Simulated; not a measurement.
# Thickness series of a ZrN/WSe2/HfN junction, part 3 of 6

Aim: the conductance of ZrN/WSe2/HfN junctions as the barrier thickens. The lower electrode is ZrN rock salt(111), the upper one HfN rock salt(111); the barrier is WSe2 2H layers (two layers in the relaxed core). In the first transport cell, after relaxation, the nearest pair of electrode and barrier is Zr–Se at 2.71 Å, along the normal, at the lower face and Hf–Se at 2.67 Å, along the normal, at the upper one. All share a net of side 3.253 Å, which strains the lower electrode by +0.0 %, the upper one by +1.6 % and the barrier by -1.4 %, against typed lattice constants near PBE's. The first steps treat the bulk electrodes alone.

PBE+D3(BJ) DFT, plane waves, PAW files (the session's first sound run).

So far. Step 4 (Relaxing the interfaces): The largest force component on a free atom ends at 0.0069 eV/Å. The work functions of the outer faces are 5.47 and 5.33 eV.

### 5. T(E) of the junction

This step: PBE DFT, plane waves, PAW files; ballistic transmission by layer matching between semi-infinite leads.

System of this step: ZrN/WSe2/HfN. The cell holds 36 atoms: 8 Zr, 14 N, 4 Se, 2 W and 8 Hf. Its edges and angles: a = 3.253 Å, b = 3.253 Å, c = 65.041 Å, α = 90.0°, β = 90.0°, γ = 120.0°. Regions: left electrode, 15 atoms (8 Zr and 7 N); barrier, 6 atoms (4 Se and 2 W); right electrode, 15 atoms (8 Hf and 7 N). Vacuum lies along c.

The relaxed core is set between ideal electrode layers (this cell holds 6 atomic planes between the electrodes; where that differs from the relaxed slab, whole periods were copied in or cut out without a new relaxation), which the solver continues as semi-infinite leads. A wide energy window on a coarse mesh (12×12) shows where the Fermi level lies against the barrier's bands; the projected density of states shows how far the metals' states reach in.

Input file input.yaml:

```yaml
crystal:
  lattice:
    - [3.253, 0.0, 0.0]
    - [-1.6265, 2.8171806385, 0.0]
    - [0.0, 0.0, 65.0411188461]
  atoms:
    - { symbol: Zr, position: [0.33333333, 0.66666667, 0.1076242249] }
    - { symbol: "N", position: [0.66666667, 0.33333333, 0.1277045358] }
    - { symbol: Zr, position: [0.0, 0.0, 0.1477848467] }
    - { symbol: "N", position: [0.33333333, 0.66666667, 0.1678651577] }
    - { symbol: Zr, position: [0.66666667, 0.33333333, 0.1879454686] }
    - { symbol: "N", position: [0.0, 0.0, 0.2080257795] }
    - { symbol: Zr, position: [0.33333333, 0.66666667, 0.2281060904] }
    - { symbol: "N", position: [0.66666667, 0.33333333, 0.2481864014] }
    - { symbol: Zr, position: [0.0, 0.0, 0.2682667123] }
    - { symbol: "N", position: [0.33333333, 0.66666667, 0.2883470232] }
    - { symbol: Zr, position: [0.66666667, 0.33333333, 0.3084273342] }
    - { symbol: "N", position: [0.0, 0.0, 0.3285076451] }
    - { symbol: Zr, position: [0.33333333, 0.66666667, 0.348587956] }
    - { symbol: "N", position: [0.66666667, 0.33333333, 0.368668267] }
    - { symbol: Zr, position: [0.0, 0.0, 0.3851184511] }
    - { symbol: Se, position: [0.0, 0.0, 0.4268245165] }
    - { symbol: W, position: [0.66666667, 0.33333333, 0.453252319] }
    - { symbol: Se, position: [0.0, 0.0, 0.4793276355] }
    - { symbol: Se, position: [0.66666667, 0.33333333, 0.5257292462] }
    - { symbol: W, position: [0.0, 0.0, 0.5518127172] }
    - { symbol: Se, position: [0.66666667, 0.33333333, 0.5782042375] }
    - { symbol: Hf, position: [0.66666667, 0.33333333, 0.6193063461] }
    - { symbol: "N", position: [0.0, 0.0, 0.6357459487] }
    - { symbol: Hf, position: [0.33333333, 0.66666667, 0.6554867046] }
    - { symbol: "N", position: [0.66666667, 0.33333333, 0.6752274604] }
    - { symbol: Hf, position: [0.0, 0.0, 0.6949682163] }
    - { symbol: "N", position: [0.33333333, 0.66666667, 0.7147089722] }
    - { symbol: Hf, position: [0.66666667, 0.33333333, 0.7344497281] }
    - { symbol: "N", position: [0.0, 0.0, 0.754190484] }
    - { symbol: Hf, position: [0.33333333, 0.66666667, 0.7739312399] }
    - { symbol: "N", position: [0.66666667, 0.33333333, 0.7936719957] }
    - { symbol: Hf, position: [0.0, 0.0, 0.8134127516] }
    - { symbol: "N", position: [0.33333333, 0.66666667, 0.8331535075] }
    - { symbol: Hf, position: [0.66666667, 0.33333333, 0.8528942634] }
    - { symbol: "N", position: [0.0, 0.0, 0.8726350193] }
    - { symbol: Hf, position: [0.33333333, 0.66666667, 0.8923757751] }
kpoints:
  mp_grid: { grid: [12, 12, 1] }
scf:
  occupations: { method: fermi_dirac, width: 0.1 }
  max_iter: 150
hamiltonian:
  xc: pbe
output:
  transmission:
    kmesh: [12, 12]
    e_range: [-3, 3]
    de: 0.1
    leads: [[6, 8], [28, 30]]
  dos: { projected: true, e_range: [-6, 5], de: 0.05 }
  write_potential: true
  write_density: true
  volumetric_format: npy
  elf: true
```

Command:

```
> dft run input.yaml --threads 4 --pin off --max-ram 10240MiB --backend cpu --events-out ev --progress --plain --runs-dir out
```

Numbers of over 12 decimals in the logs are rounded to 6 here.

What it wrote:

```text
[...]
Crystal: 36 atoms, lattice volume = 596.056 Å³
Basis set: ecut = 420 eV, 11869 PW (Γ)
Bands: 280, of which v1, the nominal top of the filled ones, is band 233 counted from 1 (232 counted from 0)
Symmetry: 6 space group operations
[...]
k-points: 19 of 144 (time reversal used)
[...]
SCF iter   1: F=—  HF=-207311.300028 eV  |F-HF|=—  |Δ(HF+E_count)|=         —  Δρ=1.08e-2  dr2=1.28e2  ethr=1.77e-3  ⟨swp⟩=6.9  Hψ=20430  notcnv=0  defer=69
[...]
SCF iter  12: F=-207310.861372 eV  HF=-207310.861372 eV  |F-HF|=2.72e-8  |Δ(HF+E_count)|=   2.50e-9  Δρ=8.46e-7  dr2=3.22e-8  ethr=2.15e-11  ⟨swp⟩=14.5  Hψ=20225  notcnv=0
SCF 1 converged in 12 iterations: F = -207310.861372 eV  dr2 = 3.22e-8
[...]
transmission: 114 of 1102 steps passed
transmission: 222 of 1102 steps passed
[...]
transmission: 1102 of 1102 steps passed
WARN: The output density's exchange-correlation potential varies sharply where the density is thin. Do not read a vacuum level from v_tot or v_xc, or from such a field of the output density. On a cell that repeats whose density bears no net charge and no dipole along the vacuum's axis use v_es (v_loc + v_h of the components); under efield.dipole_correction with no amplitude use v_es + v_field, which holds any externa [...]
SCF converged after 12 iterations
Free energy (F): -207310.861372 eV
[...]
Internal energy: -207310.357850 eV  (E = F + TS)
E sigma→0 (E₀):  -207310.609611 eV
Entropy (-TS):   -0.503522 eV (-13.987 meV/atom)
Fermi energy:    14.817313 eV
[...]
--- Band table (eV; the first three rows and the last of 19) ---
  k-point 0: bands = [... 229 lower, 14.6769, 14.6769, 14.7012, 14.7012, 14.7650, 14.7888, 14.8815, 15.0316, ... 43 higher]
  k-point 1: bands = [... 229 lower, 14.5937, 14.6429, 14.6785, 14.8187, 14.8442, 14.8922, 14.9474, 14.9532, ... 43 higher]
  k-point 2: bands = [... 229 lower, 14.2805, 14.5432, 14.5800, 14.9508, 14.9771, 15.0723, 15.1246, 15.2592, ... 43 higher]
  k-point 18: bands = [... 229 lower, 14.8675, 15.2396, 15.2438, 15.3595, 15.4125, 15.4735, 15.4882, 15.5737, ... 43 higher]
--- Transmission ---
  basis      : 85 plane waves across, 58 finite elements along
  points     : 19, standing for a mesh of 12 x 12
  energies   : 61 from -3.000000 to 3.000000 eV about the Fermi level, 0.100000 eV apart; the leads are filled to 0.000000 eV, and channels, transmission and decay are at 0.000000 eV
  crystal 0  : Zr1N1, at the sites [6, 8], period 2.6121 Å, over 18.28 Å; its Hamiltonian steps by up to 25.8 meV: too much for a lead, lay more layers or, if its atoms are ordered, name the step of that order
    offset         : up to 0.0000 Å between an atom of the period and one for which it stands
    channels       : 1.375000e0 a spin
    conductance    : none, the energies end too early or step too widely for 300 K: set another output.transmission.e_range or a lower de, or, where they end at an eighth of basis.ecutwfc, a higher one
    slowest decay  : 0.2917 /Å at (0.3333, 0.3333)
  crystal 1  : Hf1N1, at the sites [28, 30], period 2.5679 Å, over 17.98 Å; its Hamiltonian steps by up to 47.6 meV: too much for a lead, lay more layers or, if its atoms are ordered, name the step of that order
[...]
channels       : 1.291667e0 a spin
[...]
slowest decay  : 0.2458 /Å at (0.3333, 0.3333)
  junction   : crystal 0 to crystal 1, 17.31 to 47.64 Å
    transmission   : 9.856591e-2 a spin
[...]
```

The job ended after 6.1 min (4 threads of Arm Neoverse V1, shared host; peak memory 5.7 GiB).

Numbers from this step:

```yaml
free_energy: -207310.8614 eV
fermi_energy: 14.82 eV
level_to_which_the_leads_are_filled: 0 eV from the Fermi level
transmission_at_the_fermi_level_a_spin_zone_mean: 0.09857
channels_of_the_lower_lead: 1.375
channels_of_the_upper_lead: 1.292
potential_step_in_the_lower_lead: 25.8 meV
potential_step_in_the_upper_lead: 47.6 meV
```

One spin. The transmission, zone mean by energy, zero at the Fermi level:

energy (eV), transmission, zone mean and a bar:
```
    -3.00      0.000 
    -2.80      0.000 
    -2.70      0.000 
    -2.50      0.001 
    -2.40      0.021 #
    -2.20      0.014 #
    -2.10      0.066 ###
    -2.00      0.001 
    -1.90      0.044 ##
    -1.70      0.003 
    -1.50      0.072 ###
    -1.40      0.004 
    -1.20      0.000 
    -1.10      0.000 
    -0.90      0.000 
    -0.70      0.003 
    -0.60      0.052 ##
    -0.40      0.037 ##
    -0.20      0.070 ###
    -0.10      0.072 ###
     0.00      0.099 #####
     0.10      0.102 #####
     0.20      0.093 ####
     0.40      0.085 ####
     0.60      0.070 ###
     0.70      0.086 ####
     0.90      0.188 #########
     1.10      0.410 ####################
     1.20      0.351 #################
     1.40      0.526 #########################
     1.50      0.553 ###########################
     1.70      0.460 ######################
     1.90      0.425 ####################
     2.00      0.445 #####################
     2.20      0.439 #####################
     2.40      0.450 ######################
     2.50      0.380 ##################
     2.70      0.545 ##########################
     2.80      0.532 ##########################
     3.00      0.625 ##############################
```

One spin. Open channels, zone mean against energy, zero at the Fermi level:

```tsv
energy (eV)	lower lead	upper lead
-3.00	0.167	0.125
-2.80	0.125	0.194
-2.70	0.125	0.271
-2.50	0.188	0.271
-2.40	0.271	0.312
-2.20	0.312	0.396
-2.00	0.396	0.438
-1.90	0.396	0.521
-1.70	0.521	0.521
-1.50	0.646	0.729
-1.40	0.729	0.729
-1.20	0.729	0.729
-1.10	0.729	0.812
-0.90	0.812	0.812
-0.70	1.02	1.10
-0.60	1.10	1.10
-0.40	1.20	1.20
-0.20	1.33	1.33
-0.10	1.29	1.28
0.00	1.38	1.29
0.10	1.38	1.33
0.20	1.5	1.46
0.40	1.5	1.46
0.60	1.71	1.62
0.70	1.71	1.67
0.90	1.71	1.67
1.10	1.96	1.79
1.20	1.71	1.75
1.40	1.92	1.75
1.50	1.88	1.75
1.70	1.85	1.80
1.90	1.89	1.72
2.00	2.01	1.94
2.20	2.35	2.06
2.40	2.39	2.56
2.50	2.51	2.52
2.70	2.76	2.77
2.80	2.76	2.73
3.00	3.23	3.21
```

Transmission over k1 and k2. At 0.0000 eV from the Fermi level; zeros and values more than six decades under the largest are shown at that floor.

log10 of the mean of each cell; the least values stand at a floor. Values, 12 rows by 12 columns:
```
-2.5 -3.3 -3.1 -0.5 -0.5 -3.1 -3.3 -2.5 -0.3 -2.4 -2.4 -0.3
-2.7 -3.1 -3.0 -2.1 -0.3 -2.1 -3.0 -3.1 -2.7 -2.4 -6.3 -2.4
-1.6 -0.5 -2.1 -2.2 -0.5 -0.5 -2.2 -2.1 -0.5 -1.6 -2.4 -2.4
-2.7 -0.5 -0.3 -0.5 -2.0 -1.8 -2.0 -0.5 -0.3 -0.5 -2.7 -0.3
-2.5 -3.1 -2.1 -0.5 -1.8 -3.8 -3.8 -1.8 -0.5 -2.1 -3.1 -2.5
-5.0 -3.3 -3.0 -2.2 -2.0 -3.8 -5.9 -3.8 -2.0 -2.2 -3.0 -3.3
-2.5 -2.5 -3.1 -2.1 -0.5 -1.8 -3.8 -3.8 -1.8 -0.5 -2.1 -3.1
-2.7 -0.3 -2.7 -0.5 -0.3 -0.5 -2.0 -1.8 -2.0 -0.5 -0.3 -0.5
-1.6 -2.4 -2.4 -1.6 -0.5 -2.1 -2.2 -0.5 -0.5 -2.2 -2.1 -0.5
-2.7 -2.4 -6.3 -2.4 -2.7 -3.1 -3.0 -2.1 -0.3 -2.1 -3.0 -3.1
-2.5 -0.3 -2.4 -2.4 -0.3 -2.5 -3.3 -3.1 -0.5 -0.5 -3.1 -3.3
-5.0 -2.5 -2.7 -1.6 -2.7 -2.5 -5.0 -2.5 -2.7 -1.6 -2.7 -2.5
```
Columns: k1 (b1) from -0.5 to 0.417; rows upwards: k2 (b2) from -0.5 to 0.417.

Open channels of the lower lead over k1 and k2. At 0.0000 eV from the Fermi level.

Values, 12 rows by 12 columns:
```
1.00 1.00 1.00 2.00 2.00 1.00 1.00 1.00 1.00 1.00 1.00 1.00
1.00 1.00 1.00 1.00 2.00 1.00 1.00 1.00 1.00 1.00 0.00 1.00
2.00 2.00 1.00 1.00 2.00 2.00 1.00 1.00 2.00 2.00 1.00 1.00
1.00 2.00 2.00 2.00 1.00 2.00 1.00 2.00 2.00 2.00 1.00 1.00
1.00 1.00 1.00 2.00 2.00 3.00 3.00 2.00 2.00 1.00 1.00 1.00
1.00 1.00 1.00 1.00 1.00 3.00 3.00 3.00 1.00 1.00 1.00 1.00
1.00 1.00 1.00 1.00 2.00 2.00 3.00 3.00 2.00 2.00 1.00 1.00
1.00 1.00 1.00 2.00 2.00 2.00 1.00 2.00 1.00 2.00 2.00 2.00
2.00 1.00 1.00 2.00 2.00 1.00 1.00 2.00 2.00 1.00 1.00 2.00
1.00 1.00 0.00 1.00 1.00 1.00 1.00 1.00 2.00 1.00 1.00 1.00
1.00 1.00 1.00 1.00 1.00 1.00 1.00 1.00 2.00 2.00 1.00 1.00
1.00 1.00 1.00 2.00 1.00 1.00 1.00 1.00 1.00 2.00 1.00 1.00
```
Columns: k1 (b1) from -0.5 to 0.417; rows upwards: k2 (b2) from -0.5 to 0.417.

Open channels of the upper lead over k1 and k2. At 0.0000 eV from the Fermi level.

Ten even steps from '_' (0.00) to '@' (3.00):
```
------****--------------
--------**----------__--
****----****----****----
--******------******----
------**--****--**------
----------**@@**--------
--------**--****--**----
------******------******
**----****----****----**
----__----------**------
----------------****----
------**----------**----
```
Columns: k1 (b1) from -0.5 to 0.417; rows upwards: k2 (b2) from -0.5 to 0.417.

Projected DOS an atom over height of the atomic layer and energy from the Fermi level. Layers: Zr N Zr N Zr N Zr N Zr N Zr N Zr N Zr Se W Se Se W Se Hf N Hf N Hf N Hf N Hf N Hf N Hf N Hf; projections on atoms miss part of the total, and the computed bands can run out at the top of the range; a column is the mean of 3 neighbouring layers, the last of those left over.

Values in states/eV, 22 rows by 12 columns, each cell a mean:
```
1.17 0.71 1.12 0.73 0.86 0.48 0.46 0.73 0.60 0.91 0.69 1.10
1.28 0.77 1.15 0.63 0.93 0.62 0.68 0.75 0.49 0.80 0.48 0.87
0.95 0.46 0.77 0.47 0.77 0.83 0.85 0.63 0.42 0.72 0.40 0.76
0.91 0.38 0.71 0.42 0.66 1.15 1.19 0.56 0.35 0.55 0.33 0.70
0.73 0.33 0.50 0.37 0.52 1.07 1.05 0.51 0.36 0.47 0.32 0.74
0.62 0.31 0.48 0.35 0.49 0.59 0.53 0.41 0.27 0.38 0.27 0.46
0.50 0.32 0.46 0.31 0.40 0.20 0.18 0.43 0.33 0.45 0.32 0.49
0.79 0.29 0.37 0.30 0.45 0.16 0.15 0.41 0.25 0.33 0.25 0.64
0.70 0.25 0.36 0.21 0.78 0.21 0.20 0.68 0.19 0.33 0.22 0.61
0.70 0.22 0.33 0.22 0.54 0.09 0.12 0.58 0.21 0.32 0.21 0.67
0.49 0.12 0.22 0.12 0.31 0.16 0.16 0.29 0.11 0.22 0.11 0.40
0.33 0.15 0.20 0.15 0.34 0.57 0.61 0.34 0.14 0.20 0.15 0.50
0.16 0.11 0.10 0.12 0.19 0.86 0.83 0.18 0.10 0.10 0.09 0.15
0.08 0.08 0.09 0.09 0.10 0.60 0.61 0.11 0.08 0.09 0.08 0.10
0.03 0.03 0.04 0.03 0.05 0.90 0.88 0.08 0.06 0.07 0.05 0.05
0.04 0.14 0.12 0.13 0.06 0.81 0.78 0.06 0.05 0.06 0.05 0.03
0.19 0.46 0.33 0.44 0.16 0.94 0.96 0.07 0.13 0.12 0.13 0.05
0.48 0.75 0.52 0.80 0.29 0.83 0.84 0.17 0.48 0.34 0.50 0.23
0.99 1.23 1.07 1.46 0.69 0.55 0.50 0.29 0.77 0.50 0.72 0.51
1.35 1.71 1.39 1.73 1.23 0.66 0.61 0.58 1.03 0.74 0.91 0.91
1.17 1.36 1.06 1.12 1.28 0.64 0.79 1.34 1.85 1.55 1.78 1.30
0.41 0.54 0.46 0.58 0.81 0.75 0.61 0.96 1.13 0.93 1.39 0.73
```
Columns: height of the atomic layer (Å) from 8.31 to 56.8 (not evenly spaced); rows upwards: energy from the Fermi level (eV) from -6 to 3.4.

Valence density in the ca plane at fractional y = 0.000, with atoms of Zr and N and Se and W and Hf within 0.2 Å of it. It is the smooth field of the valence electrons, not physical close to the nuclei.

Ten steps, logarithmic in the rise over the least value, from '0' (0 e/Å³) to '9' (30 e/Å³), each cell a mean:
```
88520000001356652100000000135532100014798520
44210000011234431110000001123321100012465311
11100001111111111111100011111111111111111111
00000001121111111121100012211112221111100111
10000001121111111121100012211112221111111111
22100000111123321111000001112211111111233111
66310000011245542100000000134431100013677410
99621000001356653100000000245542100015899620
```
Columns run along c (16.0 Å, from fractional 0.48 to 0.72 of the cell), rows up along a (3.3 Å). Atoms in or near the plane, at fractional coordinates: Se at (0.48, 0.00), W at (0.55, 0.00), N at (0.64, 0.00), Hf at (0.69, 0.00).

Electrostatic potential energy in the ca plane at fractional y = 0.000, with atoms of Zr and N and Se and W and Hf within 0.2 Å of it. With pseudopotentials it is smooth inside the atoms' cores, unlike the true potential.

Values in eV, 5 rows by 16 columns, each cell a mean:
```
  9  14   0  -9  13   9 -30 -14   6   0   5  12  -1   1  17  17
 13   7  10  11   6  12   4   9  15   7   9   6   9  11  18  13
 13   2   7  10   0  11  13  15  17  15   8   1  14  17  18   9
 12   9  10  10   9  11  -5   3  13   1   9   9   4   7  17  15
  8  14  -6 -17  14   8 -34 -19   4   3   3  13   0   1  17  17
```
Columns run along c (16.0 Å, from fractional 0.28 to 0.53 of the cell; values clipped at the 3rd and 97th percentile), rows up along a (3.3 Å). Atoms in or near the plane, at fractional coordinates: N at (0.33, 0.00), Zr at (0.39, 0.00), Se at (0.43, 0.00), Se at (0.48, 0.00).

ELF in the ca plane at fractional y = 0.000, with atoms of Zr and N and Se and W and Hf within 0.2 Å of it. It is the smooth field of the valence electrons, not physical close to the nuclei.

Ten even steps from '0' (0.03) to '9' (0.86), each cell a mean:
```
88578422216857824985367422575369950001225746
58985111222687413788887322578899720135533575
13531111243222112456764222256765201577764222
11111431266321221111221133112211003788775433
11211331255211121223442122134432002688775323
26762111232354212678886222368888500356653343
78887312214888723897687422577689930013424777
96269522117725834983157422574159950001226615
```
Columns run along c (16.0 Å, from fractional 0.32 to 0.56 of the cell), rows up along a (3.3 Å). Atoms in or near the plane, at fractional coordinates: N at (0.33, 0.00), Zr at (0.39, 0.00), Se at (0.43, 0.00), Se at (0.48, 0.00), W at (0.55, 0.00).

At the Fermi level the transmission is 0.099, as a zone mean for one spin on this coarse mesh. At the Fermi level the layers of this cell's barrier hold from 0.090 to 0.48 states an eV and atom: none is empty there, through tails of the electrodes' states or through bands of its own. In the worse lead the potential repeats within 48 meV, which the program flags as too much for a lead, so G carries that doubt.

(Part 3 of 6 ends here.)

[Logs are printed without paths, hosts, clocks, repeated set-up lines and the standing remarks that a program may print on its own settings, such as how far it seeks lower states.]

[Hosts, paths, dates, database ids (printed as entryN), source tags and the programs' standing remarks are cut or masked in the printed files.]
